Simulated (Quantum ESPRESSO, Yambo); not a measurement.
# LiBr (honeycomb monolayer): G0W0 with and without spin-orbit coupling, part 2 of 2

Aim: spinor G0W0 for LiBr (honeycomb monolayer) beside the scalar-relativistic result.

Quantum ESPRESSO 7.5 and Yambo 5.3.0; PBE and many-body steps on it, plane waves. Known limits of the many-body steps: not at the basis limit; no spin-orbit coupling in some runs.

So far. Step 4 (Scalar-relativistic): The gap on the mesh goes from 5.27 eV to 9.77 eV, a correction of +4.50 eV. Step 5 (Empty states on the mesh, 6×6×1 mesh, 364 bands): On this mesh the gap is 5.237 eV.

## Step 6: Conversion and set-up

This step: Yambo 5.3.0; conversion and set-up on PBE with spin-orbit coupling, plane waves, norm-conserving pseudopotentials.

Started as:

```console
> (cd o/x.save; p2y > p2y.log; mv SAVE ../..); yambo > setup.log
```

What it wrote:

```text
 Yambo, version 5.3.0

 [02] CORE Variables Setup
 =========================

  [02.01] Unit cells
  ==================

  Cell kind             :  HCP
  Atoms in the cell     :  Li  Br
  number of Li atoms    :  1
  number of Br atoms    :  1

  List of atomic masses
  Mass of Li    :  6.940000
  Mass of Br    :  79.90400

  List of atomic coordinates    : [cc]
  Li1       : -0.14845E-09   4.6236       13.223      order 1
  Br1       :   4.00414   2.31179  13.23288  order 2

  Alat factors          :   8.00828   6.93538  26.45617 [a.u.]
[...]
BZ  Q-points                                      :   36

 K/Q-points units:
 rlu = crystal or reduced units; cc = cartesian coordinates; iku = interal k-units

 Q [1]          [rlu]:  0.000000  0.000000  0.000000
 Q [2]          [rlu]:  0.38429E-17  0.16667       0.0000
 Q [3]          [rlu]:  0.76857E-17  0.33333       0.0000
 Q [4]          [rlu]: -0.11529E-16 -0.50000       0.0000
 Q [5]          [rlu]:  0.166667  0.166667  0.000000
 Q [6]          [rlu]:  0.166667  0.333333  0.000000
 Q [7]          [rlu]:  0.333333  0.333333  0.000000

  [03.01] X indexes
  =================

   [03.01.01] Sigma indexes
   ========================

 [06] Game Over & Game summary
```

## Step 7: With spin-orbit coupling

This step: G0W0 on PBE with spin-orbit coupling, plane waves, norm-conserving pseudopotentials.

Input file gw3.in:

```
HF_and_locXC
gw0
dyson
ppa
em1d
rim_cut
rim_w
RandQpts= 3000000
RandGvec= 100 RL
CUTGeo= "slab z"
RandGvecW= 9 RL
EXXRLvcs= 76 Ry
VXCRLvcs= 304 Ry
Chimod= "HARTREE"
% BndsRnXp
 1 | 364 |
%
NGsBlkXp= 10.5 Ry
% LongDrXp
 1 | 1 | 0 |
%
% GbndRnge
 1 | 364 |
%
DysSolver= "n"
ExtendOut
PPAPntXp= 27.21138 eV
% QPkrange
 7 | 7 | 17 | 24 |
 1 | 1 | 17 | 24 |
%
```

Started as:

```console
> OMP_NUM_THREADS=1 mpirun -n 4 yambo -F gw3.in -J gw3 -C gw3 > gw3.log
```

What it wrote:

```text
 Yambo, version 5.3.0

 [02] CORE Variables Setup
 =========================

  [... cell, symmetries and grids as in the set-up ...]

  [02.05] Energies & Occupations
  ==============================

  [X] === General ===
  [X] Electronic Temperature                        :  0.000000  0.000000 [eV K]
  [X] Bosonic    Temperature                        :  0.000000  0.000000 [eV K]
  [X] Finite Temperature mode                       : no
  [X] El. density                                   :  0.91852E+23 [cm-3]
  [X] Fermi Level                                   : -4.953323 [eV]

  [X] === Gaps and Widths ===
  [X] Conduction Band Min                           :  5.237113 [eV]
  [X] Valence Band Max                              :  0.000000 [eV]
  [X] Filled Bands                                  :  20
  [X] Empty Bands                                   :    21   364
  [X] Direct Gap                                    :  5.295379 [eV]
  [X] Direct Gap localized at k                     :  1
  [X] Indirect Gap                                  :  5.237113 [eV]
  [X] Indirect Gap between kpts                     :   7   1
  [X] Last valence band width                       :  0.223523 [eV]
  [X] 1st conduction band width                     :  2.036924 [eV]

 [03] Transferred momenta grid and indexing
 ==========================================

 IBZ Q-points                                      :   7
 BZ  Q-points                                      :   36

 K/Q-points units:
 rlu = crystal or reduced units; cc = cartesian coordinates; iku = interal k-units

 Q [1]          [rlu]:  0.000000  0.000000  0.000000
 Q [2]          [rlu]:  0.38429E-17  0.16667       0.0000
 Q [3]          [rlu]:  0.76857E-17  0.33333       0.0000
[...]
< -Wc [Q = 1] > 0.624518E-2 0.290885E-5 * < -Wc [Q = 2] > 0.001951 0.001888
   < -Wc [Q = 3] > 0.443765E-3 0.437098E-3 * < -Wc [Q = 4] > 0.159904E-3 0.158016E-3
   < -Wc [Q = 5] > 0.624516E-3 0.615617E-3 * < -Wc [Q = 6] > 0.226079E-3 0.223951E-3
   < -Wc [Q = 7] > 0.115084E-3 0.114618E-3

  Comparison between head Wc = W - v averages: < Wc > [au] RIM-W/RIM

   < -Wc [G = 1,G`=0] > 0.624518E-2 0.290885E-5 * < -Wc [G = 2,G`=0] >-0.716994E-3  0.00000
   < -Wc [G = 3,G`=0] >-0.716994E-3  0.00000 * < -Wc [G = 4,G`=0] > 0.499740E-4  0.00000
   < -Wc [G = 5,G`=0] > 0.499740E-4  0.00000 * < -Wc [G = 6,G`=0] >-0.340756E-4  0.00000
   < -Wc [G = 7,G`=0] >-0.340756E-4  0.00000 * < -Wc [G = 8,G`=0] >-0.600428E-6  0.00000
   < -Wc [G = 9,G`=0] >-0.287149E-5  0.00000 * < -Wc [G = 10,G`=0] >-0.638606E-6  0.00000
   < -Wc [G = 11,G`=0] >-0.634798E-6  0.00000 * < -Wc [G = 12,G`=0] >-0.296125E-5  0.00000
   < -Wc [G = 13,G`=0] >-0.687674E-6  0.00000

 [10] G0W0 (W PPA)
 =================

 [  GW  ] Bands range     :     1   364
 [GW/PPA] G damping       :  0.100000 [eV]

 QP @ state[ 1 ] K range:  1  1
 QP @ state[ 1 ] b range:  17  24
 QP @ state[ 2 ] K range:   7   7
 QP @ state[ 2 ] b range:  17  24

  Sc/G bands                                       :     1   364
  Sc/G damping                                     :  0.100000 ev
  Sc bands terminator                              : no
  Sx RL components                                 :  16393

  QP @ state[ 1 ] K range                          :  1  1
  QP @ state[ 1 ] b range                          :  17  24
  QP @ state[ 2 ] K range                          :   7   7
  QP @ state[ 2 ] b range                          :  17  24
  GF energies kind                                 : Perdew, Burke & Ernzerhof(X)+Perdew, Burke & Ernzerhof(C)
  GF WF`s kind                                     : Perdew, Burke & Ernzerhof(X)+Perdew, Burke & Ernzerhof(C)
  Xs energies kind                                 : Perdew, Burke & Ernzerhof(X)+Perdew, Burke & Ernzerhof(C)
  Xs WF`s kind                                     : Perdew, Burke & Ernzerhof(X)+Perdew, Burke & Ernzerhof(C)

 [14] Game Over & Game summary
```

This step gave:

- G0W0 gap on the points computed: 9.664 eV
- starting gap on the mesh: 5.237 eV
- k of the valence top: 0, 0, 0
- k of the conduction bottom: 0, 0, 0
- least direct G0W0 gap on the computed points: 9.664 eV
- Z at the valence top: 0.8516
- Z at the conduction bottom: 0.9174

Against G0W0 in Yambo (6×6×1 mesh, 182 bands, screening to 142.9 eV, Godby-Needs plasmon pole), the gap moves by −0.107 eV.

## Step 8: Side by side

```
                     run   mesh  bands  screening cutoff (eV)  DFT gap (eV)  gap on the mesh (eV)  direct (eV)
     scalar-relativistic  6×6×1    182                  142.9         5.271                 9.771        9.849
with spin-orbit coupling  6×6×1    364                  142.9         5.237                 9.664        9.664
```

## Step 9: What came out

- scalar-relativistic: 9.771 eV
- with spin-orbit coupling: 9.664 eV
- known limits: not at the basis limit; no spin-orbit coupling in some runs

In words: With spin-orbit coupling: −0.107 eV against scalar-relativistic, −0.033 eV of it in the start. Bands and cutoff are finite, so the gap is not at the basis limit. The miss can reach some tenths of an eV and take either sign; the mesh is an error of its own. In the G0W0 runs levels were corrected at 2 k points alone, so a gap called «on the mesh» is the least over those, and an edge elsewhere would be missed.

[Paths, hosts, dates, memory and timing lines, banners, echoed tables and standing remarks are left out of the program output.]

[Logs are printed without paths, hosts, clocks, repeated set-up lines and the standing remarks that a program may print on its own settings, such as how far it seeks lower states.]

[Runs of the session that timed out or met a known fault of the program may be left out.]

[Hosts, paths, dates, database ids (printed as entryN), source tags and the programs' standing remarks are cut or masked in the printed files.]
